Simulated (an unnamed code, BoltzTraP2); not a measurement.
## Carriers in KScS2 (invented, CuAu-ordered zincblende type)

Aim: where do the bands of KScS2 (invented, CuAu-ordered zincblende type) have their extrema, how heavy are electrons and holes, and what Seebeck coefficient follows?

Main program and level: unnamed code; DFT PBE, scalar-relativistic, plane waves, PAW.

Report form: the programs' logs are mostly left out.

### Step 1. Starting point

Symmetry: P-4m2, No. 115, tetragonal system. Conventional cell: a = 4.679 Å, b = 4.679 Å, c = 6.616 Å, α = 90.00°, β = 90.00°, γ = 90.00°. Nearest to K lie 4 S at 2.87 Å. Sc has 4 S at 2.87 Å nearest. Nearest to S lie 2 Sc at 2.87 Å and 2 K at 2.87 Å. Farther neighbours and most contacts between anions are not listed.

### Step 2. A first look on a coarse mesh

A coarse mesh with broad smearing shows cheaply whether there is a gap and how far the cell is from rest. The later settings follow from it.

input.yaml reads:

```yaml
crystal:
  lattice:
    - [4.67853, 0.0, 0.0]
    - [0.0, 4.67853, 0.0]
    - [0.0, 0.0, 6.61643]
  atoms:
    - { symbol: K, position: [0.0, 0.0, 0.0] }
    - { symbol: Sc, position: [0.5, 0.5, 0.5] }
    - { symbol: S, position: [0.0, 0.5, 0.25] }
    - { symbol: S, position: [0.5, 0.0, 0.75] }
kpoints:
  mp_grid: { grid: [4, 4, 4] }
hamiltonian:
  xc: pbe
scf:
  occupations: { method: gaussian, width: 0.1 }
output:
  forces: true
  stress: true
  eigenvalues: true
```

Launch:

```
$ dft run input.yaml --threads 2 --pin off --max-ram 5120MiB --backend cpu --events-out ev --progress --plain --runs-dir out
```

The job ended after 1.4 s (2 threads of Intel Xeon Platinum 8488C (Sapphire Rapids), shared host; peak memory 0.4 GiB; 2.8 s of CPU time).

A gap read on the k-mesh alone can miss the band edges.

Numbers from this step:

```yaml
free_energy: -5481.8379 eV
pressure: -5.062 GPa
energy_per_atom: -1370.4595 eV
volume_per_atom: 36.21 Å³
vbm_k: -0.5, -0.5, 0
cbm_k: 0.25, 0.25, 0
gap_on_the_ground_state_mesh: 1.749 eV
direct_gap_on_the_ground_state_mesh: 1.803 eV
```

Force by atom:

```
atom  x (eV/Å)  y (eV/Å)  z (eV/Å)  size
  K1      0.00      0.00      0.00  0.00
 Sc2      0.00      0.00      0.00  0.00
  S3      0.00      0.00      2.73  2.73
  S4      0.00      0.00     -2.73  2.73
```

The cell starts stretched (-5.1 GPa), and the mesh shows a gap of 1.75 eV.

### Step 3. Rough relaxation

The start is far from rest, so a rough relaxation on the coarse mesh comes first.

Changes to input.yaml since step 2:

```diff
@@ -20 +20,6 @@
   eigenvalues: true
+relax:
+  adjacent_minimum: "off"
+  f_tol: 0.05
+  max_steps: 80
+  cell: { stress_tol: 0.5 }
```

The job ended after 15 s (2 threads; peak memory 0.44 GiB; 29 s of CPU time).

Step by step:

```
step  energy less that of the first step (eV)  largest force component (eV/Å)  pressure (GPa)  volume (Å³)
   1                                   0.0000                          2.7297           -5.06       144.82
   2                                  -1.0605                          1.8501           -4.60       139.52
   3                                  -1.8124                          0.7309           -2.45       131.44
   4                                  -1.9553                          0.8128            2.24       122.46
   5                                  -2.0424                          0.0810           -0.16       126.47
   6                                  -2.0754                          0.0327           -0.25       126.34
   7                                  -2.1126                          0.0524           -0.19       124.71
   8                                  -2.1134                          0.0005           -0.01       124.27
  9*                                  -2.1131                          0.0005           -0.01       124.27
```

Relaxation steps marked * repeat the geometry before them on a plane-wave basis chosen anew for their cell, so energy and pressure can jump there.

The run keeps the 8 symmetry operations that it works with, so distortions that break them were not tested.

| conventional cell, symmetrised | before | after | change |
| --- | --- | --- | --- |
| a (Å) | 4.679 | 4.122 | -11.9 % |
| b (Å) | 4.679 | 4.122 | -11.9 % |
| c (Å) | 6.616 | 7.314 | +10.5 % |
| volume (Å³/atom) | 36.21 | 31.07 | -14.2 % |

The atoms that moved most (Å, as changes of fractional coordinates times the final cell):

```csv
atom,dx,dy,dz,length
S3,0.000,0.000,0.469,0.469
S4,0.000,0.000,-0.469,0.469
```

The relaxed structure:

```xyz
4
Lattice="4.1219 0.0000 0.0000 0.0000 4.1219 0.0000 0.0000 0.0000 7.3143" Properties=species:S:1:pos:R:3 pbc="T T T"
K     0.0000    0.0000    0.0000
Sc    2.0610    2.0610    3.6571
S     0.0000    2.0610    2.2973
S     2.0610    0.0000    5.0170
```

Numbers from this step:

```
free energy                         : -5483.9510 eV
pressure                            : -0.01146 GPa
energy per atom                     : -1370.9878 eV
volume per atom                     : 31.07 Å³
VBM k                               : 0, 0, 0
CBM k                               : -0.5, -0.5, -0.5
gap on the ground-state mesh        : 2.619 eV
direct gap on the ground-state mesh : 2.823 eV
```

The relaxation ends with a largest force component of 5.4e-4 eV/Å and a pressure of -0.01 GPa.

### Step 4. Relaxing the structure

Band edges move by tens of meV for each per cent of volume, so cell and ions are relaxed before anything is read from the bands.

input.yaml reads:

```yaml
crystal:
  lattice:
    - [4.1219350788, 0.0, 0.0]
    - [0.0, 4.1219350788, 0.0]
    - [0.0, 0.0, 7.3142682879]
  atoms:
    - { symbol: K, position: [0.0, 0.0, 0.0] }
    - { symbol: Sc, position: [0.5, 0.5, 0.5] }
    - { symbol: S, position: [0.0, 0.5, 0.3140865899] }
    - { symbol: S, position: [0.5, 0.0, 0.6859134101] }
kpoints:
  mp_grid: { grid: [6, 6, 4] }
hamiltonian:
  xc: pbe
scf:
  occupations: { method: gaussian, width: 0.02 }
output:
  forces: true
  stress: true
  eigenvalues: true
relax:
  adjacent_minimum: "off"
  f_tol: 0.005
  max_steps: 80
  cell: { stress_tol: 0.05 }
```

Elapsed: 4.7 s, on 2 threads; peak memory 0.44 GiB; 9.1 s of CPU time.

Little changed from the start: no atom moved by 0.005 Å and no cell edge by 0.1 %.

Numbers from this step:

```
free energy                         : -5483.9527 eV
pressure                            : -0.01767 GPa
energy per atom                     : -1370.9882 eV
direct gap on the ground-state mesh : 2.824 eV
```

### Step 5. Tight relaxation

The runs that follow take small differences, which need a base closer to rest than an ordinary relaxation gives.

input.yaml, the sections that differ from step 4:

```yaml
scf:
  occupations: { method: fixed }
output:
  forces: true
  stress: true
  eigenvalues: true
  write_density: true
  write_potential: true
  elf: true
  volumetric_format: npy
relax:
  adjacent_minimum: "off"
  f_tol: 0.001
  max_steps: 60
  cell: { stress_tol: 0.01 }
# crystal, kpoints, hamiltonian: as in step 4
```

Wall time 14 s (2 threads); peak memory 0.45 GiB; 27 s of CPU time.

Little changed from the start: no atom moved by 0.005 Å and no cell edge by 0.1 %.

Numbers from this step:

```
pressure                            : 0.001169 GPa
volume per atom                     : 31.05 Å³
gap on the ground-state mesh        : 2.618 eV
direct gap on the ground-state mesh : 2.829 eV
```

Valence density in the ac plane at fractional y = 0.500, with atoms of Sc and S within 0.2 Å of it. It is the smooth field of the valence electrons, not physical close to the nuclei.

Ten steps, logarithmic in the rise over the least value, from '0' (0.0 e/Å³) to '9' (7.3 e/Å³), each cell a mean:
```
00000000000000
00000000000000
00000000000000
00000000000000
00000000000000
00000000000000
00000011000000
00000111110000
00001233321000
00013577642100
11125799873111
22225899974222
33335899974333
55444678754455
56543455434455
45553222224565
35543211124555
55542110123455
55432100012355
44321000011234
22110000001122
11100000000011
00000000000000
00000000000000
```
Columns run along a (4.1 Å), rows up along c (7.3 Å). Atoms in or near the plane, at fractional coordinates: Sc at (0.50, 0.50), S at (0.00, 0.31).

ELF in the ac plane at fractional y = 0.500, with atoms of Sc and S within 0.2 Å of it. It is the smooth field of the valence electrons, not physical close to the nuclei.

Ten even steps from '_' (0.00) to '@' (0.87), each cell a mean:
```
____________________________
____________________________
____________________________
____________________________
____________________________
____________________________
____________________________
____________________________
__________..::::..__________
....____::**######++..____..
==--____++%%##**%%%%::__..--
####--..++%%==..**%%--..++##
@@%%**::==##++==####::--%%@@
@@@@@@**::++%%%%##==--##@@@@
##%%@@%%--::====--::++@@@@%%
..==@@@@##::______--%%@@%%--
__==@@@@%%==____..++@@@@##::
++##@@@@%%++..__::**%%@@@@##
@@@@@@@@##==..__::++%%@@@@@@
@@@@@@%%**--____..==##%%@@@@
%%%%##**==::______::++**%%%%
++++==--::________..::==++++
........______________......
____________________________
```
Columns run along a (4.1 Å), rows up along c (7.3 Å). Atoms in or near the plane, at fractional coordinates: Sc at (0.50, 0.50), S at (0.00, 0.31).

Electrostatic potential energy in the ac plane at fractional y = 0.500, with atoms of Sc and S within 0.2 Å of it. With pseudopotentials it is smooth inside the atoms' cores, unlike the true potential.

Values in eV, 24 rows by 14 columns, each cell a mean:
```
  6   6   6   6   7   7   7   7   7   7   7   6   6   6
  6   6   6   6   7   7   7   7   7   7   7   6   6   6
  6   6   7   7   7   7   8   8   7   7   7   7   6   6
  7   7   7   7   7   8   8   8   8   8   7   7   7   7
  7   7   7   7   7   8   8   8   8   8   7   7   7   7
  7   7   7   7   7   7   7   7   7   7   7   7   7   7
  7   7   7   7   6   6   5   5   5   6   6   7   7   7
  7   7   7   6   4   3   1   1   2   3   5   6   7   7
  7   7   6   4   1  -3  -7  -8  -6  -2   2   5   6   7
  7   7   5   2  -5 -14 -26 -29 -22 -12  -2   3   6   7
  7   7   4   0 -12 -28 -42 -44 -39 -23  -6   1   5   7
  7   6   4  -1 -16 -37 -44 -44 -44 -31  -9   0   5   6
  3   4   3  -1 -14 -34 -44 -44 -42 -28  -7   1   4   4
-14  -9  -1   0  -7 -18 -33 -37 -28 -15  -3   0  -4 -11
-32 -28 -12  -1  -1  -6 -13 -15 -11  -5   0  -3 -19 -30
-25 -32 -24  -5   3   2  -1  -1   0   2   1  -8 -31 -30
-23 -31 -25  -5   4   5   4   4   5   5   3  -9 -32 -28
-32 -32 -15   0   6   7   7   6   7   7   5  -3 -24 -32
-19 -14  -2   4   7   8   7   7   8   8   6   3  -6 -16
  1   2   5   7   8   8   8   8   8   8   7   7   4   2
  6   6   7   7   8   8   8   8   8   8   8   7   7   6
  7   7   7   7   7   7   7   7   7   7   7   7   7   7
  6   6   7   7   7   7   7   7   7   7   7   7   7   6
  6   6   6   6   7   7   7   7   7   7   7   6   6   6
```
Columns run along a (4.1 Å; values clipped at the 3rd and 97th percentile), rows up along c (7.3 Å). Atoms in or near the plane, at fractional coordinates: Sc at (0.50, 0.50), S at (0.00, 0.31).

### Step 6. Bands over the whole zone

A mesh of 14×14×8 points at fixed density shows where the extrema lie and feeds the interpolation.

input.yaml reads:

```yaml
crystal:
  lattice:
    - [4.118840177, 0.0, 0.0]
    - [0.0, 4.118840177, 0.0]
    - [0.0, 0.0, 7.3199842285]
  atoms:
    - { symbol: K, position: [0.0, 0.0, 0.0] }
    - { symbol: Sc, position: [0.5, 0.5, 0.5] }
    - { symbol: S, position: [0.0, 0.5, 0.3140126202] }
    - { symbol: S, position: [0.5, 0.0, 0.6859873798] }
kpoints:
  mp_grid: { grid: [6, 6, 4] }
  band_path:
    path:
      - [[0.0, 0.0, 0.0], [0.0, 0.5, 0.0], [0.5, 0.5, 0.0], [0.0, 0.0, 0.0], [0.0, 0.0, 0.5], [0.0, 0.5, 0.5], [0.5, 0.5, 0.5], [0.0, 0.0, 0.5]]
      - [[0.0, 0.5, 0.0], [0.0, 0.5, 0.5]]
      - [[0.5, 0.5, 0.0], [0.5, 0.5, 0.5]]
    npoints: 8
hamiltonian:
  xc: pbe
scf:
  occupations: { method: gaussian, width: 0.01 }
  n_extra_bands: 10
output:
  eigenvalues: true
  boltztrap: { nscf_kmesh: [14, 14, 8] }
checkpoint:
  read: start.run
  write: ck
  compress: false
  write_wavefunctions: false
  write_every: 100000
```

Run time: 15 s. Hardware: 2 threads; peak memory 0.58 GiB.

Numbers from this step:

* free energy: -5483.9528 eV

Electronic bands along the path, in eV, zero at the Fermi level of the run; v1 is the highest filled band, c1 the lowest empty one:

```
    point     v4     v3     v2     v1    c1    c2    c3    c4
        Γ  -2.62  -2.54  -1.31  -1.31  1.90  1.98  2.06  2.54
  halfway  -2.56  -2.49  -1.91  -1.35  1.77  2.19  2.46  2.99
        X  -2.65  -2.50  -2.03  -1.40  1.82  2.42  2.52  2.73
  halfway  -2.65  -2.36  -2.04  -1.52  1.68  1.72  2.11  2.71
        M  -2.66  -2.00  -2.00  -1.51  1.32  1.32  2.06  2.43
  halfway  -2.69  -2.30  -2.30  -1.48  1.62  2.02  2.24  3.16
        Γ  -2.62  -2.54  -1.31  -1.31  1.90  1.98  2.06  2.54
  halfway  -2.61  -2.61  -1.32  -1.32  1.82  2.06  2.12  2.89
        Z  -2.61  -2.61  -1.33  -1.33  1.78  2.06  2.25  3.38
  halfway  -2.70  -2.56  -1.76  -1.37  1.76  2.21  2.74  2.90
        R  -2.64  -2.50  -1.78  -1.41  1.85  2.47  2.50  2.84
  halfway  -2.70  -2.35  -2.00  -1.64  1.69  1.75  2.06  2.83
        A  -2.76  -1.99  -1.99  -1.80  1.31  1.31  2.12  2.13
  halfway  -2.68  -2.48  -2.06  -1.57  1.66  2.06  2.31  3.13
        Z  -2.61  -2.61  -1.33  -1.33  1.78  2.06  2.25  3.38
jump to X  -2.65  -2.50  -2.03  -1.40  1.82  2.42  2.52  2.73
  halfway  -2.65  -2.50  -1.90  -1.40  1.83  2.45  2.51  2.78
        R  -2.64  -2.50  -1.78  -1.41  1.85  2.47  2.50  2.84
jump to M  -2.66  -2.00  -2.00  -1.51  1.32  1.32  2.06  2.43
  halfway  -2.71  -1.99  -1.99  -1.65  1.31  1.31  2.08  2.29
        A  -2.76  -1.99  -1.99  -1.80  1.31  1.31  2.12  2.13
```

The path shows an indirect gap of 2.62 eV (valence top at Γ, conduction bottom at A). The least direct gap is 2.83 eV.

### Step 7. Curvature at the band edges

The curvature is taken from levels at small steps around each extremum, in 13 directions and at two step lengths.

input.yaml, the sections that differ from step 6:

```yaml
kpoints:
  mp_grid: { grid: [6, 6, 4] }
output:
  eigenvalues: true
  eigenstates:
    kpoints:
      - [-0.5, -0.5, -0.5]
      - [-0.49475573, -0.5, -0.5]
      - [-0.5, -0.49475573, -0.5]
      - [-0.5, -0.5, -0.490679907]
      - [-0.496291741, -0.496291741, -0.5]
      - [-0.496291741, -0.503708259, -0.5]
      - [-0.496291741, -0.5, -0.493409699]
      - [-0.496291741, -0.5, -0.506590301]
      [... 204 more points cut here ...]
# crystal, hamiltonian, scf, checkpoint: as in step 6
```

It took 15 s on 2 threads; peak memory 0.62 GiB; 30 s of CPU time.

This step gave:

* gap: 2.618 eV
* least direct gap at the extrema: 2.829 eV

Principal masses from central differences at 0.008 and 0.03 1/Å; none where several bands meet, where no mass tensor could be fitted or where the gap at the point is too small for a parabola. Band extrema:

| band | point | k1 | k2 | k3 | valleys in the zone | degeneracy | E - E_VBM (eV) | direct gap there (eV) | m1 (m_e) | m2 (m_e) | m3 (m_e) | DOS mass of one valley (m_e) | conductivity mass (m_e) | non-parabolicity (1/eV) |
| --- | --- | --- | --- | --- | --- | --- | --- | --- | --- | --- | --- | --- | --- | --- |
| conduction | A | -0.5 | -0.5 | -0.5 | 1 | 2 | 2.618 | 3.109 | - | - | - | - | - | - |
| conduction | Z | 0 | 0 | -0.5 | 1 | 1 | 3.087 | 3.105 | 4.3 | 4.86 | 4.86 | 4.66 | 4.66 | - |
| valence | Γ | 0 | 0 | 0 | 1 | 2 | 0 | 3.213 | - | - | - | - | - | - |
| valence | M | -0.5 | -0.5 | 0 | 1 | 1 | -0.1981 | 2.829 | 1.05 | 13.6 | 13.6 | 5.79 | 2.72 | - |

Cartesian directions of the cell. Directional masses, by row:

| band | point | branch from the edge | offset from the edge (eV) | m along 100 (m_e) | m along 010 (m_e) | m along 001 (m_e) | m along 110 (m_e) | m along 101 (m_e) | m along 011 (m_e) | m along 111 (m_e) |
| --- | --- | --- | --- | --- | --- | --- | --- | --- | --- | --- |
| conduction | A | 1 | 0 | 5.39 | 5.39 | 23.3 | 2.2 | 8.95 | 8.95 | 3.17 |
| conduction | A | 2 | 0 | 1.05 | 1.05 | 23.3 | 1.48 | 2.01 | 2.01 | 2.14 |
| conduction | Z | 1 | 0 | 4.89 | 4.89 | 4.31 | 4.85 | 4.56 | 4.56 | 4.64 |
| valence | Γ | 1 | 0 | 10.4 | 10.4 | 15.6 | 3.67 | 12.5 | 12.5 | 4.92 |
| valence | Γ | 2 | 0 | 0.574 | 0.574 | 15.6 | 0.64 | 1.11 | 1.11 | 0.941 |
| valence | M | 1 | 0 | 13.5 | 13.5 | 1.05 | 13.6 | 1.95 | 1.95 | 2.73 |

Band alignment, in eV, zero at the valence-band maximum:

|  | energy (eV) |
| --- | --- |
| conduction A | 2.62 |
| conduction A | 2.62 |
| conduction Z | 3.09 |
| valence Γ | 0.00 |
| valence Γ | 0.00 |
| valence M | -0.20 |

The refined gap is 2.618 eV, within a few meV of the value on the ground-state mesh.

(Continued in part 2 of 2.)

[Launcher and loader lines and one remark on files are left out of these logs.]

[Logs are printed without paths, hosts, clocks, repeated set-up lines and the standing remarks that a program may print on its own settings, such as how far it seeks lower states.]

[Hosts, paths, dates, database ids (printed as entryN), source tags and the programs' standing remarks are cut or masked in the printed files.]
